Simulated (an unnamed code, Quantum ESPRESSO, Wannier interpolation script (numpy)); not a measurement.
## free-standing square Mo monolayer, spacing 2.603 A: intrinsic spin Hall effect

Wanted: a Wannier model of free-standing square Mo monolayer, spacing 2.603 A with spin–orbit coupling and its spin Hall conductivity.

Main program and level: unnamed code; PBE, plane waves, spinors with spin–orbit coupling; Wannier interpolation.

Most raw output is cut from this account.

### 1. Starting point

The cell holds 1 atom: 1 Mo. Cell: a = 2.603 Å, b = 2.603 Å, c = 14.000 Å, α = 90.0°, β = 90.0°, γ = 90.0°. model lattice. Vacuum lies along c.

 

### 2. SCF on spinors

Anomalous and spin Hall currents need spin–orbit coupling here, so the states are spinors from the start. The run fixes the density and the energy scale for the windows of the Wannier step. With the coupling on, the direction of the moments lowers the symmetry and decides which components may be finite. A path through the zone is solved too, as a test for the model.

Starting order: parallel moments, majority spin along (0.00, 0.00, 1.00).

Input file input.yaml:

```yaml
crystal:
  lattice:
    - [2.603, 0.0, 0.0]
    - [0.0, 2.603, 0.0]
    - [0.0, 0.0, 14.0]
  atoms:
    - { symbol: Mo, position: [0.0, 0.0, 0.5], spin: 1.0, spin_axis: [0.0, 0.0, 1.0] }
kpoints:
  mp_grid: { grid: [8, 8, 1] }
  band_path:
    path: [[0.0, 0.0, 0.0], [0.0, 0.5, 0.0], [0.5, 0.5, 0.0], [0.0, 0.0, 0.0]]
    npoints: 15
scf:
  occupations: { method: fermi_dirac, width: 0.05 }
  n_extra_bands: 14
  max_iter: 120
hamiltonian:
  xc: pbe
  pseudopotentials: { kind: nc_fr }
magnetization:
  noncollinear: true
  spin_orbit: true
basis:
  ecutwfc: 870.0
output:
  write_bands: true
  eigenvalues: true
checkpoint:
  write: ck
```

On the command line:

```sh
dft run input.yaml --threads 2 --pin off --max-ram 6144MiB --backend cpu --events-out ev --progress --plain --runs-dir out
```

Run time: 35 s. Hardware: 2 threads of Arm Neoverse V2, shared host; peak memory 0.66 GiB.

Read from the output:

```yaml
fermi_energy: -0.5078 eV
magnetization: 0 μB
```

The spin moment about the atom, smooth weight 0.5 Å wide vanishes on all atoms.

The moments are lost.

The cutoff lies under the one recommended for these potentials, to save time; total energies need not be converged at it.

### 3. Wannier functions

The dense sums are done on a tight-binding model made from this coarse mesh. The frozen window covers the Fermi energy, where the model has to be best; the outer window reaches high to give the trial orbitals states to project on.

Trial orbitals: Mo 5s, Mo 5p and Mo 4d (18 spinor functions). The windows are counted from the Fermi energy of the run before: outer to 38.0 eV above it, frozen to 3.0 eV.

input.yaml, the sections that differ from step 2:

```yaml
kpoints:
  mp_grid: { grid: [8, 8, 1] }
checkpoint:
  read: ck
  post_process_only: true
output:
  wannier:
    kmesh: [5, 5, 1]
    projections:
      - { species: Mo, l: s, shell: 5 }
      - { species: Mo, l: p, shell: 5 }
      - { species: Mo, l: d, shell: 4 }
    seedname: w
    disentanglement:
      window: [-5.16, 37.49]
      frozen_window: [-5.16, 2.49]
      conv_tol: 1.0e-07
      mix: 1.0
    minimise: true
    conv_tol: 1.0e-05
    max_iter: 1500
    write_tb: true
# crystal, scf, hamiltonian, magnetization, basis: as in step 2
```

It took 2.4 min on 2 threads; peak memory 0.95 GiB; 4.7 min of CPU time.

This step gave:

```yaml
gauge_invariant_spread: 18.59 Å²
total_spread: 24.19 Å²
line_searches_of_the_spread: 58
subspace_iterations: 123
mean_miss_of_frozen_states_between_mesh_points: 0.02166 eV
```

### 4. Interpolation on dense meshes

The spin Berry curvature peaks sharply where spin–orbit coupling splits states near the Fermi energy, so the sum is repeated on finer meshes, and a temperature smooths the occupation step.

A script picks the subspace from the projections, lowers the spread by a short descent, and takes spin and orbital operators from the orthonormalised projections. Pairs of states closer than 0.02 eV are damped in the spin and orbital sums (the key broadening serves the optics alone). Meshes are rounded to multiples of the Wannier mesh, and the results are averaged over the point group, which imposes its zeros and equalities. The tops of the windows are set anew from the energies on the Wannier mesh. The key l_leaves_out drops the listed p shells from the orbital operator. The cell holds 14.0 Å along the normal, vacuum included. Logs give S/cm of that cell; tables and results give the sheet's conductance, and components with a current or field along the normal have no meaning. The axis is that of the majority spin, which the programs print as a positive magnetization.

Input file berry.in:

```
seed = w
model = projections
fermi_energy = -0.50777
temperature = 100
threads = 2
electrons = 6
meshes = 65 65 1  135 135 1  200 200 1
reduce_mesh = true
outer_window = -5.16 37.44
frozen_window = -5.16 2.49
subspace_iterations = 15
spread_steps = 150
start = atomic
l_leaves_out = 2  # p shells of the metals
broadening = 0.1
bands_file = bands.tsv
path = 0 0 0  0 0.5 0  0.5 0.5 0  0 0 0
check_window = 1.5
```

On the command line:

```sh
python berry.py berry.in
```

Wall time 6.3 s (2 threads); peak memory 0.22 GiB; 9.5 s of CPU time.

Counting electrons on the dense mesh moves the Fermi energy by -109 meV from the typed one; the mesh and smearing of the self-consistent run and the miss of the model all enter. All sums of the script use the moved value.

The model follows the run's bands within 1.5 eV of the Fermi energy to 38 meV r.m.s. and 144 meV at worst, inside the 50 and 400 meV that were set as limits.

Wannier model against the run's bands. The electronic bands at the labelled points (eV, zero at the Fermi level of the self-consistent run; # counts the bands kept):

```csv
point,#3,#4,#5,#6,#7,#8,#9,#10
Γ,-3.49,-3.49,-1.47,-1.47,0.78,0.78,2.27,2.27
0.47 of the way,-1.44,-1.44,-0.95,-0.95,-0.67,-0.67,2.50,2.50
X,-2.59,-2.59,0.58,0.58,1.15,1.15,2.35,2.35
0.53 of the way,-1.90,-1.90,0.14,0.14,0.69,0.69,1.63,1.63
M,-1.33,-1.33,-1.25,-1.25,1.68,1.68,6.30,6.30
0.53 of the way,-0.95,-0.95,-0.61,-0.61,-0.10,-0.10,0.48,0.48
Γ,-3.49,-3.49,-1.47,-1.47,0.78,0.78,2.27,2.27
```

The same for DFT:

```csv
point,#3,#4,#5,#6,#7,#8,#9,#10
Γ,-3.49,-3.49,-1.47,-1.47,0.78,0.78,2.27,2.27
X,-2.57,-2.57,0.61,0.61,1.16,1.16,2.40,2.40
M,-1.29,-1.29,-1.21,-1.21,1.69,1.69,6.27,6.27
Γ,-3.49,-3.49,-1.47,-1.47,0.78,0.78,2.27,2.27
```

On the meshes from coarse to fine the spin Hall component z:xy at 100 K reads -0.074, -0.075 and -0.075 (hbar/e) e²/h. The value is small.

T = 100 K, mesh [200, 200, 1]. Spin Hall conductivity, z:xy against shift of the Fermi energy, zero at the neutral filling:

```csv
shift of the Fermi energy (eV),"spin Hall conductivity, z:xy ((hbar/e) e²/h)"
-1.50,-0.163
-1.40,-0.224
-1.30,-0.348
-1.20,-1.17
-1.10,-2.39
-1.00,-1.31
-0.90,-0.684
-0.80,-0.73
-0.65,-0.047
-0.55,0.101
-0.45,-0.025
-0.35,-0.103
-0.25,-0.1
-0.15,-0.094
-0.05,-0.084
0.00,-0.075
0.05,-0.055
0.15,0.173
0.25,0.484
0.35,-0.366
0.45,-0.599
0.55,-0.399
0.65,-0.605
0.80,-0.257
0.90,-0.067
1.00,0.012
1.10,0.083
1.20,0.075
1.30,0.144
1.40,0.301
1.50,0.735
```

### 5. Results

| Item | Value |
| --- | --- |
| state | non-magnetic |
| spin Hall conductivity z:xy (spin:current,field) at 100 K | -0.075 (hbar/e) e²/h |
| Wannier functions | 18, miss along the path 38 meV r.m.s. near the Fermi energy |

The spin Hall conductivity z:xy is -0.075 (hbar/e) e²/h. Only the intrinsic part is computed; wherever there are carriers, scattering adds side-jump and skew parts of either sign. The typed moments were lost or fell under 0.15 μB, so the values are those of a state taken as non-magnetic. The atoms were not relaxed.

[Logs and program files are shortened in this print: banners, set-up blocks, solver, clock and traceback lines can be left out without a mark of their own.]

[Logs are printed without paths, hosts, clocks, repeated set-up lines and the standing remarks that a program may print on its own settings, such as how far it seeks lower states.]

[Hosts, paths, dates, database ids (printed as entryN), source tags and the programs' standing remarks are cut or masked in the printed files.]

[Where a cell is said to come from a database of computed structures, the database is the Materials Project.]

[Lattice constants of own cells that a recipe calls measured were typed without a cited source.]

[This study's Quantum ESPRESSO runs used version 7.5.]
